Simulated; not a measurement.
# Ionisation potential and electron affinity of CF (chair-type functionalised monolayer), part 2 of 2

Wanted: ionisation potential and electron affinity of CF (chair-type functionalised monolayer) from density functionals and G0W0.

Density functionals and G0W0, plane waves, PAW, Coulomb interaction cut off across the vacuum. Known limits of the many-body steps: not at the basis limit; coarse mesh for a sheet.

So far. Step 5 (PBE0, 9×9×1 mesh): The gap stands +2.50 eV against PBE. Step 6 (G0W0@PBE, 86 bands, 9×9×1 mesh): The gap on the mesh goes from 3.20 eV to 7.08 eV, a correction of +3.88 eV. Between the two edge states, bare exchange in place of the xc potential would open the gap by 10.10 eV, and correlation takes back 6.22 eV.

**7. G0W0@PBE, 223 bands, 9×9×1 mesh**

Level of this step: G0W0 on PBE, plane waves, PAW; PAW set soft_1.

Bands and screening cutoff are moved together, since each hides the error of the other.

input.yaml

```yaml
crystal:
  lattice:
    - [2.6060243883, 0.0, 0.0]
    - [-1.3030121942, 2.2568833232, 0.0]
    - [0.0, 0.0, 29.7]
  atoms:
    - { symbol: C, position: [0.3333333333, 0.6666666667, 0.5082879052] }
    - { symbol: C, position: [0.6666666667, 0.3333333333, 0.4917120948] }
    - { symbol: F, position: [0.3333333333, 0.6666666667, 0.554508007] }
    - { symbol: F, position: [0.6666666667, 0.3333333333, 0.445491993] }
  periodic: [true, true, false]
kpoints:
  mp_grid: { grid: [9, 9, 1] }
hamiltonian:
  xc: pbe
  pseudopotentials: { kind: paw, paw: { folder: soft_1 } }
scf:
  occupations: { method: fixed }
gw:
  n_empty_bands: 212
  ecut_chi: 66.0
  qp_bands: [v2, c2]
  qp_kpoints: band_edges
  screening: { model: contour_deformation }
```

Launch:

```
$ dft run input.yaml --threads 3 --pin off --max-ram 92160MiB --backend cuda --events-out ev --progress --plain --runs-dir out --devices 1 --max-vram 13GiB
```

Numbers of over 12 decimals in the logs are rounded to 6 here.

What it wrote:

```text
GPUs: using 1 of 1 available (devices: 1).
[...]
GPU FFT provider: cuFFT
GPU libraries: cuBLAS 13.8.2, cuFFT 12.4.0, cuSOLVER 12.3.4
Crystal: 4 atoms, lattice volume = 174.680 Å³
Basis set: ecut = 420 eV, 3513 PW (Γ)
Bands: 15, of which v1, the nominal top of the filled ones, is band 11 counted from 1 (10 counted from 0)
Symmetry: 12 space group operations
[...]
k-points: 12 of 81
[...]
5    13      0.1814    -8.9014    -3.8916   -15.0455  0.8449     2.4782     2.4338  root
    11    10    -11.3607   -30.6662     5.3896   -22.8718  0.8029   -13.8516   -13.7655  root
    11    11    -10.6863   -29.6636     5.0925   -22.2279  0.8076   -13.1054   -13.0295  root
    11    12      1.2059   -11.8864    -5.0147   -19.8063  0.8171     4.2391     4.1111  root ?
    11    13      1.2059   -11.8864    -5.0147   -19.8063  0.8171     4.2391     4.1111  root ?
[key lines of the parts left out:]
SCF converged after 8 iterations
Free energy (F): -2116.318684 eV
Fermi energy:    -7.714397 eV
```

It took 51 s on 1 × NVIDIA H100 80GB HBM3 (shared by 6 runs) with 3 threads of AMD EPYC 7R13 (Zen 3), shared host; peak memory 1.3 GiB.

This step gave:

```
bands summed                                 : 223
plane waves in the screening matrix          : 213
G0W0 gap on the mesh                         : 6.726 eV
k of the valence top                         : 0, 0, 0
k of the conduction bottom                   : 0, 0, 0
starting gap on the mesh                     : 3.205 eV
least direct G0W0 gap on the computed points : 6.726 eV
```

Against the run with 9×9×1 mesh, 75 empty bands, screening to 33 eV, PAW set soft_1 files, the gap moves by −0.36 eV.

**8. G0W0@PBE, 468 bands, 9×9×1 mesh**

input.yaml: that of step 7 with these lines changed.

```diff
@@ -18,5 +18,6 @@
   occupations: { method: fixed }
+  convergence: { dr2_threshold: 1.0e-10 }
 gw:
-  n_empty_bands: 212
-  ecut_chi: 66.0
+  n_empty_bands: 457
+  ecut_chi: 110.0
   qp_bands: [v2, c2]
```

What it wrote:

```text
GPUs: using 1 of 1 available (devices: 1).
[...]
GPU FFT provider: cuFFT
GPU libraries: cuBLAS 13.8.2, cuFFT 12.4.0, cuSOLVER 12.3.4
Crystal: 4 atoms, lattice volume = 174.680 Å³
Basis set: ecut = 420 eV, 3513 PW (Γ)
Bands: 15, of which v1, the nominal top of the filled ones, is band 11 counted from 1 (10 counted from 0)
Symmetry: 12 space group operations
[...]
k-points: 12 of 81
[...]
1    13     -0.2989    -8.6039    -3.8832   -14.3869  0.8494     1.6295     1.6008  root
[...]
11    10    -11.3607   -30.6662     5.3940   -22.8718  0.7979   -13.8447   -13.7611  root
    11    11    -10.6863   -29.6636     5.0907   -22.2279  0.8027   -13.1050   -13.0312  root
    11    12      1.2059   -11.8864    -5.2414   -19.8063  0.8131     3.9814     3.8844  root
    11    13      1.2059   -11.8864    -5.2414   -19.8063  0.8131     3.9814     3.8844  root
[key lines of the parts left out:]
SCF converged after 9 iterations
Free energy (F): -2116.318684 eV
Fermi energy:    -7.714442 eV
```

Wall time 31 s (1 × NVIDIA H100 80GB HBM3 (shared by 6 runs) with 3 threads); peak memory 1.9 GiB; 53 s of CPU time.

Numbers from this step:

- bands summed: 468
- plane waves in the screening matrix: 447
- G0W0 gap on the mesh: 6.809 eV
- k of the valence top: 0, 0, 0
- k of the conduction bottom: 0, 0, 0
- starting gap on the mesh: 3.205 eV
- least direct G0W0 gap on the computed points: 6.809 eV

Against the run with 9×9×1 mesh, 212 empty bands, screening to 66 eV, PAW set soft_1 files, the gap moves by +0.08 eV.

**9. G0W0@PBE, 851 bands, 9×9×1 mesh**

input.yaml: that of step 8 with these lines changed.

```diff
@@ -18,6 +18,5 @@
   occupations: { method: fixed }
-  convergence: { dr2_threshold: 1.0e-10 }
 gw:
-  n_empty_bands: 457
-  ecut_chi: 110.0
+  n_empty_bands: 840
+  ecut_chi: 165.0
   qp_bands: [v2, c2]
```

What it wrote:

```text
GPUs: using 1 of 1 available (devices: 1).
[...]
GPU FFT provider: cuFFT
GPU libraries: cuBLAS 13.8.2, cuFFT 12.4.0, cuSOLVER 12.3.4
Crystal: 4 atoms, lattice volume = 174.680 Å³
Basis set: ecut = 420 eV, 3513 PW (Γ)
Bands: 15, of which v1, the nominal top of the filled ones, is band 11 counted from 1 (10 counted from 0)
Symmetry: 12 space group operations
[...]
k-points: 12 of 81
[...]
1    13     -0.2988    -8.6035    -4.0456   -14.3863  0.8482     1.4613     1.4383  root
[...]
11    10    -11.3607   -30.6662     5.2498   -22.8718  0.7966   -14.0004   -13.9053  root
    11    11    -10.6863   -29.6636     4.9522   -22.2279  0.8015   -13.2537   -13.1697  root
    11    12      1.2059   -11.8864    -5.4085   -19.8063  0.8112     3.7972     3.7173  root
    11    13      1.2059   -11.8864    -5.4085   -19.8063  0.8112     3.7972     3.7173  root
[key lines of the parts left out:]
SCF converged after 8 iterations
Free energy (F): -2116.318684 eV
Fermi energy:    -7.714397 eV
```

Run time: 78 s. Hardware: 1 × NVIDIA H100 80GB HBM3 (shared by 6 runs) with 3 threads; peak memory 3.5 GiB; 2.4 min of CPU time.

Numbers from this step:

* bands summed: 851
* plane waves in the screening matrix: 861
* G0W0 gap on the mesh: 6.937 eV
* k of the valence top: 0, 0, 0
* k of the conduction bottom: 0, 0, 0
* starting gap on the mesh: 3.205 eV
* least direct G0W0 gap on the computed points: 6.937 eV

Against the run with 9×9×1 mesh, 457 empty bands, screening to 110 eV, PAW set soft_1 files, the gap moves by +0.13 eV.

**10. Edges on one scale**

Energies in eV below the vacuum level of the top face. Times are wall times on 1 × NVIDIA H100 80GB HBM3 (shared by 6 runs) with 3 threads of AMD EPYC 7R13 (Zen 3), shared host, good to a factor of about two.

| level | mesh | ionisation potential | electron affinity | difference | time |
| --- | --- | --- | --- | --- | --- |
| PBE | 9×9×1 | 7.71 | 4.51 | 3.20 | 6.5 s |
| r2SCAN | 12×12×1 | 8.04 | 4.37 | 3.67 | 18 s |
| HSE06 | 9×9×1 | 8.91 | 3.97 | 4.95 | 25 s |
| PBE0 | 9×9×1 | 9.31 | 3.60 | 5.71 | 28 s |
| G0W0@PBE, 86 bands | 9×9×1 | 9.13 | 2.05 | 7.08 | 20 s |
| G0W0@PBE, 223 bands | 9×9×1 | 9.06 | 2.34 | 6.73 | 51 s |
| G0W0@PBE, 468 bands | 9×9×1 | 9.32 | 2.51 | 6.81 | 31 s |
| G0W0@PBE, 851 bands | 9×9×1 | 9.56 | 2.62 | 6.94 | 78 s |

**11. Results**

```json
{"PBE": "IP 7.71 eV, EA 4.51 eV", "r2SCAN": "IP 8.04 eV, EA 4.37 eV", "HSE06": "IP 8.91 eV, EA 3.97 eV", "PBE0": "IP 9.31 eV, EA 3.60 eV", "G0W0@PBE, 851 bands (short of the band limit)": "IP 9.56 eV, EA 2.62 eV", "estimated G0W0 limit": "IP 9.85 eV, EA 2.75 eV", "known limits": "not at the basis limit; coarse mesh for a sheet"}
```

What this shows: From 86 to 851 bands the ionisation potential grows by +0.43 eV while the gap changes by −0.15 eV. A line in one over the bands estimates limits of 9.85 eV and 2.75 eV; the pair below gives 9.55 eV for the first, so the estimate is still climbing and is likely low. Against PBE, G0W0 at that limit moves the valence edge by −2.13 eV and the conduction edge by +1.76 eV. Absolute G0W0 levels, the valence edge above all, usually converge more slowly with bands than the gap, and all values hold for this one mesh. The mesh in the plane is coarse for a sheet; gap and any exciton binding can still move on denser ones.

[Paths, hosts, dates, memory and timing lines, banners, echoed tables and standing remarks are left out of the program output.]

[Logs are printed without paths, hosts, clocks, repeated set-up lines and the standing remarks that a program may print on its own settings, such as how far it seeks lower states.]

[Runs of the session that timed out or met a known fault of the program may be left out.]

[Cells called generated may have been cut or substituted from an entry of the Crystallography Open Database or the Materials Project.]

[Hosts, paths, dates, database ids (printed as entryN), source tags and the programs' standing remarks are cut or masked in the printed files.]
